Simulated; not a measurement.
## Simulated STM of F-SiC-H chair, 2 layers, AB

Wanted: filled- and empty-state images of F-SiC-H chair, 2 layers, AB.

Calculated with an electronic-structure code; plane-wave DFT, LDA, built-in PAW, in the first sound run; inputs show where later runs differ.

**1. Set-up**

The cell holds 8 atoms: 2 H, 2 C, 2 Si and 2 F. Its edges and angles: a = 3.086 Å, b = 3.086 Å, c = 49.447 Å, α = 90.0°, β = 90.0°, γ = 120.0°. Vacuum lies along c.

**2. Relaxation**

The starting cell is a guess, so the in-plane lattice and the atoms are relaxed first, with the slab cut off from its images along the normal.

input.yaml reads:

```yaml
crystal:
  lattice:
    - [3.0855, 0.0, 0.0]
    - [-1.54275, 2.6721213834, 0.0]
    - [0.0, 0.0, 49.4466666688]
  atoms:
    - { symbol: H, position: [0.6666666667, 0.3333333333, 0.4064985843] }
    - { symbol: C, position: [0.6666666667, 0.3333333333, 0.4281380612] }
    - { symbol: Si, position: [0.3333333333, 0.6666666667, 0.4407442362] }
    - { symbol: F, position: [0.3333333333, 0.6666666667, 0.4747202373] }
    - { symbol: H, position: [0.0, 0.0, 0.5252797627] }
    - { symbol: C, position: [0.0, 0.0, 0.5469192396] }
    - { symbol: Si, position: [0.6666666667, 0.3333333333, 0.5595254146] }
    - { symbol: F, position: [0.6666666667, 0.3333333333, 0.5935014157] }
  periodic: [true, true, false]
kpoints:
  mp_grid: { grid: [10, 10, 1] }
hamiltonian:
  xc: lda
scf:
  occupations: { method: fermi_dirac, width: 0.05 }
  convergence: { dr2_threshold: 1.0e-09 }
relax:
  f_tol: 0.015
  max_steps: 90
  cell: {}
output:
  write_potential: true
  write_density: true
  volumetric_format: npy
```

Command:

```
dft run input.yaml --threads 4 --pin off --max-ram 6144MiB --backend cpu --events-out ev --progress --plain --runs-dir out
```

Numbers of over 12 decimals in the logs are rounded to 6 here.

What it wrote:

```text
Warning: relax.cell: scf.convergence.dr2_threshold = 1e-9 eV is looser than the 2.15962793847e-10 eV advised for a relaxation that steers and ends on the stress (1e-10 eV for each atom of the cell: 8, times the square of relax.cell.stress_2d_tol = 0.05 N/m over 19.2 Å (the atoms' height at the walk's start and 5 Å past either face), 2.598e-2 GPa, over a crystal's default 0.05). What an SCF threshold leaves in a stress goes as its square root, and in the free energy as the threshold itself, and one threshold admits the most on a small cell: [figures from the program's tests cut] Set scf.convergence.dr2_threshold to 2.15962793847e-10 eV or tighter. [rest of the remark cut]
Engine: dft, aarch64-unknown-linux-gnu
Pseudopotentials: kind: paw
Pseudopotential: H, paw, valence charge 1, recommended cutoff 420 eV (normal), H.paw
Pseudopotential: C, paw, valence charge 4, recommended cutoff 420 eV (normal), C.paw
Pseudopotential: Si, paw, valence charge 4, recommended cutoff 420 eV (normal), Si.paw
Pseudopotential: F, paw, valence charge 7, recommended cutoff 420 eV (normal), F.paw
Functional definition: SPW92
  exchange = slater_x
  correlation = pw_c
Crystal: 8 atoms, lattice volume = 407.679 Å³
Basis set: ecut = 420 eV, 7917 PW (Γ)
Bands: 24, of which v1, the nominal top of the filled ones, is band 16 counted from 1 (15 counted from 0)
Symmetry: 6 space group operations
Space group: P3m1 (ITA 156), of the structure as read, at distance tolerance 7.4e-5 Å
k-points: 14 of 100 (time reversal used)
Non-local potential: H, projectors of the file, l = 0: 2, l = 1: 1
Non-local potential: C, projectors of the file, l = 0: 2, l = 1: 2, l = 2: 1
Non-local potential: Si, projectors of the file, l = 0: 2, l = 1: 2, l = 2: 2
Non-local potential: F, projectors of the file, l = 0: 2, l = 1: 2, l = 2: 1
PAW form: soft (Blöchl's): semilocal exchange-correlation on the pseudo side does not see the compensation charge
PAW frozen core: C, regenerated for the run's functional, and the local potential with it (the file was generated under x = pbe(κ = 0.804, μ = 0.219515), c = pbe(β = 0.066725))
PAW frozen core: Si, regenerated for the run's functional, and the local potential with it (the file was generated under x = pbe(κ = 0.804, μ = 0.219515), c = pbe(β = 0.066725))
PAW frozen core: F, regenerated for the run's functional, and the local potential with it (the file was generated under x = pbe(κ = 0.804, μ = 0.219515), c = pbe(β = 0.066725))
PAW one-centre angular grid: H, 110 points (default); XC on 64 Gauss nodes
PAW one-centre angular grid: C, 110 points (default); XC on 64 Gauss nodes
PAW one-centre angular grid: Si, 110 points (default); XC on 64 Gauss nodes
PAW one-centre angular grid: F, 110 points (default); XC on 64 Gauss nodes
Initial density: superposition of atomic densities (neutral atoms: chi_scale 0, normalization atom), corrected by the library's trained network
Initial wavefunctions: pseudopotential atomic-orbital guess
Functional: x = slater, c = lda
SCF iter   1: F=—  HF=-3324.742767 eV  |F-HF|=—  |Δ(HF+E_count)|=         —  Δρ=5.92e-3  dr2=3.02e-1  ethr=1.77e-3  ⟨swp⟩=14.8  Hψ=3001  notcnv=0  defer=11
preconditioner: auto → Resta (q_TF=auto, 1.785 Å⁻¹)  ε∞=1.7  [insulator: Δε(μ)=2.100 eV  Ē_g=11.368 eV  σ=0.050 eV  W_gap=1.00  n_scr=28 (ndim 8)  ℏωp=9.7 eV  f_vac=0.759  D(μ)=0.00/eV (n_scr^D=0)  ε∞_Penn≈1.7  vacuum switching on, ρ_ref=9.4e-3 e/Å³]
SCF iter   2: F=—  HF=-3324.632368 eV  |F-HF|=—  |Δ(HF+E_count)|=   1.10e-1  Δρ=2.56e-3  dr2=4.37e-2  ethr=9.44e-4  ⟨swp⟩=3.3  Hψ=722  notcnv=0  defer=37
preconditioner: auto → LDOS  [metal: Δε(μ)=0.080 eV  Ē_g=10.667 eV  σ=0.050 eV  W_gap=0.35  n_scr=28 (ndim 8)  ℏωp=9.7 eV  f_vac=0.761  D(μ)=0.48/eV (n_scr^D=6)  β→1.0]
SCF iter   3: F=—  HF=-3324.624757 eV  |F-HF|=—  |Δ(HF+E_count)|=   7.61e-3  Δρ=1.42e-3  dr2=3.53e-2  ethr=1.37e-4  ⟨swp⟩=4.9  Hψ=990  notcnv=0  defer=30
SCF iter   4: F=—  HF=-3324.633461 eV  |F-HF|=—  |Δ(HF+E_count)|=   8.70e-3  Δρ=1.91e-3  dr2=5.33e-1  ethr=1.10e-4  ⟨swp⟩=3.4  Hψ=547  notcnv=0  defer=30  recentre
SCF iter   5: F=—  HF=-3324.621704 eV  |F-HF|=—  |Δ(HF+E_count)|=   1.18e-2  Δρ=3.92e-4  dr2=1.89e-2  ethr=1.10e-4  ⟨swp⟩=2.1  Hψ=528  notcnv=0  defer=31
SCF iter   6: F=—  HF=-3324.621451 eV  |F-HF|=—  |Δ(HF+E_count)|=   2.52e-4  Δρ=2.54e-4  dr2=1.06e-2  ethr=5.90e-5  ⟨swp⟩=2.0  Hψ=411  notcnv=0  defer=31
SCF iter   7: F=—  HF=-3324.621200 eV  |F-HF|=—  |Δ(HF+E_count)|=   2.51e-4  Δρ=1.04e-4  dr2=1.41e-3  ethr=3.31e-5  ⟨swp⟩=1.9  Hψ=358  notcnv=0  defer=31
SCF iter   8: F=—  HF=-3324.621240 eV  |F-HF|=—  |Δ(HF+E_count)|=   3.96e-5  Δρ=7.03e-5  dr2=1.24e-4  ethr=4.41e-6  ⟨swp⟩=2.0  Hψ=365  notcnv=0  defer=31
SCF iter   9: F=—  HF=-3324.621269 eV  |F-HF|=—  |Δ(HF+E_count)|=   2.96e-5  Δρ=5.66e-5  dr2=4.11e-5  ethr=3.87e-7  ⟨swp⟩=2.4  Hψ=504  notcnv=0  defer=31
SCF iter  10: F=—  HF=-3324.621269 eV  |F-HF|=—  |Δ(HF+E_count)|=   2.34e-7  Δρ=3.52e-5  dr2=5.85e-5  ethr=1.29e-7  ⟨swp⟩=2.9  Hψ=557  notcnv=0  defer=31
SCF iter  11: F=—  HF=-3324.621268 eV  |F-HF|=—  |Δ(HF+E_count)|=   1.10e-6  Δρ=1.04e-5  dr2=6.26e-6  ethr=1.29e-7  ⟨swp⟩=1.4  Hψ=350  notcnv=0  defer=31
SCF iter  12: F=—  HF=-3324.621267 eV  |F-HF|=—  |Δ(HF+E_count)|=   1.21e-6  Δρ=3.90e-6  dr2=5.76e-7  ethr=1.96e-8  ⟨swp⟩=2.1  Hψ=446  notcnv=0  defer=31
SCF iter  13: F=—  HF=-3324.621292 eV  |F-HF|=—  |Δ(HF+E_count)|=   2.47e-5  Δρ=1.88e-6  dr2=9.99e-8  ethr=1.80e-9  ⟨swp⟩=2.1  Hψ=471  notcnv=0  defer=31
SCF iter  14: F=—  HF=-3324.621292 eV  |F-HF|=—  |Δ(HF+E_count)|=   2.15e-8  Δρ=1.22e-6  dr2=1.52e-8  ethr=3.12e-10  ⟨swp⟩=3.1  Hψ=566  notcnv=0  defer=31
SCF iter  15: F=—  HF=-3324.621292 eV  |F-HF|=—  |Δ(HF+E_count)|=   1.64e-9  Δρ=3.80e-7  dr2=1.85e-9  ethr=4.74e-11  ⟨swp⟩=2.7  Hψ=496  notcnv=0  defer=31
SCF iter  16: F=-3324.621292 eV  HF=-3324.621292 eV  |F-HF|=2.32e-10  |Δ(HF+E_count)|=  3.06e-10  Δρ=1.56e-7  dr2=3.81e-10  ethr=3.13e-12  ⟨swp⟩=11.9  Hψ=2459  notcnv=0
SCF 1 converged in 16 iterations: F = -3324.621292 eV  dr2 = 3.81e-10
  greatest PAW one-centre occupation: 0.928 electrons in one spin orbital (limit 2), on the F atom at site 7 (counted from 0), in its partial waves of l = 0
relax step   1: F+E_penalty+E_count = -3324.62129159 eV  Δ(F+E_penalty+E_count) = +0.000e0 eV  max|allowed force component| = 3.016e0 eV/Å  Δτ_max = 0.0000 Å  P = -2.570 N/m  Ω = 407.679 Å³  fix = [c, alpha, beta]  reactions: c +0.000 N/m  (16 SCF iters, accepted)
Crystal: 8 atoms, lattice volume = 412.024 Å³
Basis set: ecut = 420 eV, 8001 PW (Γ)
Initial density: handed on by an earlier stage of this run
[...]
SCF 3 converged in 14 iterations: F = -3325.090881 eV  dr2 = 6.68e-10
  greatest PAW one-centre occupation: 0.930 electrons in one spin orbital (limit 2), on the F atom at site 7 (counted from 0), in its partial waves of l = 0
relax step   3: F+E_penalty+E_count = -3325.09088067 eV  Δ(F+E_penalty+E_count) = -1.285e-1 eV  max|allowed force component| = 6.505e-1 eV/Å  Δτ_max = 0.1916 Å  P = -0.125 N/m  Ω = 406.825 Å³  energy of the carried Pulay correction = +7.756e-4 eV  fix = [c, alpha, beta]  reactions: c -0.000 N/m  (14 SCF iters, accepted)
[...]
relax step   4: F+E_penalty+E_count = -3325.10314020 eV  Δ(F+E_penalty+E_count) = -1.226e-2 eV  max|allowed force component| = 5.927e-2 eV/Å  Δτ_max = 0.0828 Å  P = -0.137 N/m  Ω = 406.821 Å³  energy of the carried Pulay correction = +7.800e-4 eV  fix = [c, alpha, beta]  reactions: c -0.000 N/m  (14 SCF iters, accepted)
[...]
relax step   5: F+E_penalty+E_count = -3325.10377949 eV  Δ(F+E_penalty+E_count) = -6.393e-4 eV  max|allowed force component| = 3.020e-2 eV/Å  Δτ_max = 0.0439 Å  P = +0.004 N/m  Ω = 406.549 Å³  energy of the carried Pulay correction = +1.027e-3 eV  fix = [c, alpha, beta]  reactions: c +0.000 N/m  (13 SCF iters, accepted)
[...]
relax step   6: F+E_penalty+E_count = -3325.10407700 eV  Δ(F+E_penalty+E_count) = -2.975e-4 eV  max|allowed force component| = 3.457e-3 eV/Å  Δτ_max = 0.0086 Å  P = +0.075 N/m  Ω = 406.333 Å³  energy of the carried Pulay correction = +1.224e-3 eV  fix = [c, alpha, beta]  reactions: c +0.000 N/m  (10 SCF iters, accepted)
[...]
relax step   7: F+E_penalty+E_count = -3325.10396270 eV  Δ(F+E_penalty+E_count) = +1.143e-4 eV  max|allowed force component| = 2.490e-3 eV/Å  Δτ_max = 0.0065 Å  P = +0.006 N/m  Ω = 406.493 Å³  energy of the carried Pulay correction = +1.078e-3 eV  fix = [c, alpha, beta]  reactions: c +0.000 N/m  (10 SCF iters, accepted)
Initial wavefunctions: pseudopotential atomic-orbital guess (no wavefunctions were taken with the density)
iter 1 solved again at ethr=4.10e-7 eV; its pass at ethr=3.10e-3 eV (dr2=1.31e-4 eV) is discarded
SCF iter   1: F=—  HF=-3325.102773 eV  |F-HF|=—  |Δ(HF+E_count)|=         —  Δρ=1.62e-5  dr2=1.66e-7  ethr=4.10e-7  ⟨swp⟩=5.3  Hψ=4635  notcnv=0
eigensolver tolerance schedule: the retry pair's looser diagonalisation over-reported the residual by 788.79 of it (diagonalisation noise at 0.12 of the residual, at the tolerance the schedule requests for it); recorded, not acted on — ethr = c·dr2/N_el stays at c = 1.0e-1
preconditioner: auto → LDOS  [insulator: Δε(μ)=0.158 eV  Ē_g=11.082 eV  σ=0.050 eV  W_gap=0.50  n_scr=28 (ndim 8)  ℏωp=9.7 eV  f_vac=0.778  D(μ)=0.44/eV (n_scr^D=6)  ε∞_Penn≈1.8  β→1.0]
SCF iter   2: F=—  HF=-3325.102799 eV  |F-HF|=—  |Δ(HF+E_count)|=   2.64e-5  Δρ=1.09e-5  dr2=2.70e-7  ethr=5.20e-10  ⟨swp⟩=4.5  Hψ=986  notcnv=0
SCF iter   3: F=—  HF=-3325.102799 eV  |F-HF|=—  |Δ(HF+E_count)|=   5.85e-8  Δρ=5.29e-6  dr2=8.74e-8  ethr=5.20e-10  ⟨swp⟩=2.1  Hψ=581  notcnv=0
SCF iter   4: F=—  HF=-3325.102799 eV  |F-HF|=—  |Δ(HF+E_count)|=   2.12e-8  Δρ=1.17e-6  dr2=4.15e-9  ethr=2.73e-10  ⟨swp⟩=3.6  Hψ=718  notcnv=0
SCF iter   5: F=-3325.102799 eV  HF=-3325.102799 eV  |F-HF|=1.00e-10  |Δ(HF+E_count)|=  8.03e-10  Δρ=2.13e-7  dr2=1.71e-10  ethr=3.13e-12  ⟨swp⟩=15.9  Hψ=3394  notcnv=0
SCF 8 converged in 5 iterations: F = -3325.102799 eV  dr2 = 1.71e-10
relax step   8: F+E_penalty+E_count = -3325.10279898 eV  Δ(F+E_penalty+E_count) = +1.164e-3 eV  max|allowed force component| = 2.571e-3 eV/Å  Δτ_max = 0.0000 Å  P = -0.048 N/m  Ω = 406.493 Å³  fix = [c, alpha, beta]  reactions: c -0.000 N/m  stress off target by 4.76e-2 N/m on what of the cell is left free  SCF on the basis re-selected at this cell (its energy is not comparable with the rows above)  (5 SCF iters)
basis re-selected at this cell: Δ(F+E_penalty+E_count) = +1.164e-3 eV, ΔP = -0.054 N/m vs the last step (what re-selecting the basis moved, of the pressure what is left beyond the Pulay correction that the steps carried, after the strain that the cell walked since its last selection, with what the two solves' SCF thresholds leave and, on support functions, any second-order correction that the steps lacked; it is no m [...]
WARN: The output density's exchange-correlation potential varies sharply where the density is thin. Do not read a vacuum level from v_tot or v_xc, or from such a field of the output density. On a cell that repeats whose density bears no net charge and no dipole along the vacuum's axis use v_es (v_loc + v_h of the components); under efield.dipole_correction with no amplitude use v_es + v_field, which holds any externa [...]
SCF converged after 5 iterations
Free energy (F): -3325.102799 eV
Harris-Foulkes:  -3325.102799 eV  (|F-HF|=1.00e-10)
Internal energy: -3325.099030 eV  (E = F + TS)
E sigma→0 (E₀):  -3325.100914 eV
Entropy (-TS):   -0.003769 eV (-0.471 meV/atom)
Fermi energy:    -5.174994 eV
--- Per-component energies (eV) ---
  E_band       = -457.933331
  E_kinetic    = 710.944598
  E_local      = -104467.804793  (includes V_loc(G=0)·N_el)
  E_nonlocal   = 262.666646
  E_hartree    = 51817.306224
  E_xc         = -381.159035
  E_vxc        = -441.195952  (∫ρ·V_xc dr)
  E_paw        = -1532.697737  (= ΣΔE_a)
  E_vpaw       = -157.158283  (= ΣTr[D̂ρ^β])
  E_aug_tail   = 0.001583  (compensation charges beyond the density's cutoff)
  E_ewald      = 50265.122655
  E_core_change = 0.520830  (= ΣΔE_core)
  E_smearing   = -0.003769  (= −TS)
  E_closure    = -0.000000  (closes the sum)
  Σ components = -3325.102799   (vs F -3325.102799, Δ=0.00e0)
--- Forces (eV/Å), atoms counted from 1 ---
  atom   1  H     -0.00000000     0.00000000    -0.00031586
  atom   2  C      0.00000000    -0.00000000    -0.00076498
  atom   3  Si     0.00000000     0.00000000     0.00258378
  atom   4  F      0.00000000    -0.00000000    -0.00152534
  atom   5  H     -0.00000000     0.00000000    -0.00020521
  atom   6  C      0.00000000    -0.00000000    -0.00110429
  atom   7  Si     0.00000000     0.00000000     0.00228645
  atom   8  F      0.00000000    -0.00000000    -0.00085350
  max |Σ_I F_I| component: 1.01e-4 eV/Å
--- 2D stress c σ (N/m, compression-positive) ---
       -0.047615      -0.000000      -0.000000
       -0.000000      -0.047615       0.000000
       -0.000000       0.000000      -0.000000
  P = ½ c Tr σ = -0.0476 N/m
--- Band table (eV; the first three rows and the last of 14) ---
  k-point 0: bands = [... 12 lower, -8.4163, -8.4163, -5.2266, -5.1850, -5.1850, -3.8220, -3.3506, -3.1070, ... 4 higher]
  k-point 1: bands = [... 12 lower, -8.4639, -8.4593, -5.9056, -5.3645, -5.0270, -3.6107, -3.1187, -2.8141, ... 4 higher]
  k-point 2: bands = [... 12 lower, -8.5928, -8.5736, -7.2897, -5.7695, -4.4494, -3.0667, -2.8587, -2.4061, ... 4 higher]
  k-point 13: bands = [... 12 lower, -10.1226, -9.4754, -8.3355, -7.8323, -2.4666, -1.3573, -0.4669, 0.6795, ... 4 higher]
  the weakly bound empty levels are not read free of the cell's end (no_gap_told)
--- Relaxed structure (7 steps of the walk, 7 accepted, 1 SCFs on fresh bases) ---
  F+E_penalty+E_count = -3325.10279898 eV   max|allowed force component| = 2.571e-3 eV/Å   (the final SCF, on the basis selected at the relaxed cell)
  cell:  # Å, volume = 406.4926 Å³
    - [3.081006, 0.0, 0]
    - [-1.540503, 2.668229, 0]
    - [0, 0, 49.4466666688]
  atoms:
    - { symbol: H, position: [0.666667, 0.333333, 0.414440] }
    - { symbol: C, position: [0.666667, 0.333333, 0.436906] }
    - { symbol: Si, position: [0.333333, 0.666667, 0.447989] }
    - { symbol: F, position: [0.333333, 0.666667, 0.480039] }
    - { symbol: H, position: [-2.3129646347434474e-17, -1.8503717076008872e-17, 0.518555] }
    - { symbol: C, position: [-2.312964634743448e-17, -1.8503717076008872e-17, 0.540987] }
    - { symbol: Si, position: [0.666667, 0.333333, 0.552246] }
    - { symbol: F, position: [0.666667, 0.333333, 0.584166] }
```

Run time: 33 s. Hardware: 4 threads of Arm Neoverse V2, shared host; peak memory 0.64 GiB; 2.1 min of CPU time.

Relaxation path:

| step | energy less that of the first step (eV) | largest force component (eV/Å) | volume (Å³) |
| --- | --- | --- | --- |
| 1 | 0.0000 | 3.0160 | 407.68 |
| 2 | -0.3411 | 1.8561 | 412.02 |
| 3 | -0.4696 | 0.6505 | 406.83 |
| 4 | -0.4818 | 0.0593 | 406.82 |
| 5 | -0.4825 | 0.0302 | 406.55 |
| 6 | -0.4828 | 0.0035 | 406.33 |
| 7 | -0.4827 | 0.0025 | 406.49 |
| 8* | -0.4815 | 0.0026 | 406.49 |

Relaxation steps marked * repeat the geometry before them on a plane-wave basis chosen anew for their cell, so energy and pressure can jump there.

The run keeps the 6 symmetry operations that it works with, so distortions that break them were not tested.

| cell as run | before | after | change |
| --- | --- | --- | --- |
| a (Å) | 3.086 | 3.081 | -0.1 % |
| b (Å) | 3.086 | 3.081 | -0.1 % |

The atoms that moved most (Å, along periodic axes as changes of fractional coordinates times the final cell, across vacuum about the mean position):

| atom | dx | dy | dz | length |
| --- | --- | --- | --- | --- |
| F8 | 0.000 | 0.000 | -0.462 | 0.462 |
| C2 | 0.000 | 0.000 | 0.434 | 0.434 |
| H1 | 0.000 | 0.000 | 0.393 | 0.393 |
| Si7 | 0.000 | 0.000 | -0.360 | 0.360 |
| Si3 | 0.000 | 0.000 | 0.358 | 0.358 |
| H5 | 0.000 | 0.000 | -0.333 | 0.333 |
| C6 | 0.000 | 0.000 | -0.293 | 0.293 |
| F4 | 0.000 | 0.000 | 0.263 | 0.263 |

This step gave:

* energy at zero smearing: -3325.1009 eV

The lattice constant a goes from 3.086 to 3.081 Å.

(Part 1 of 3 ends here.)

[Logs are printed without paths, hosts, clocks, repeated set-up lines and the standing remarks that a program may print on its own settings, such as how far it seeks lower states.]

[Hosts, paths, dates, database ids (printed as entryN), source tags and the programs' standing remarks are cut or masked in the printed files.]
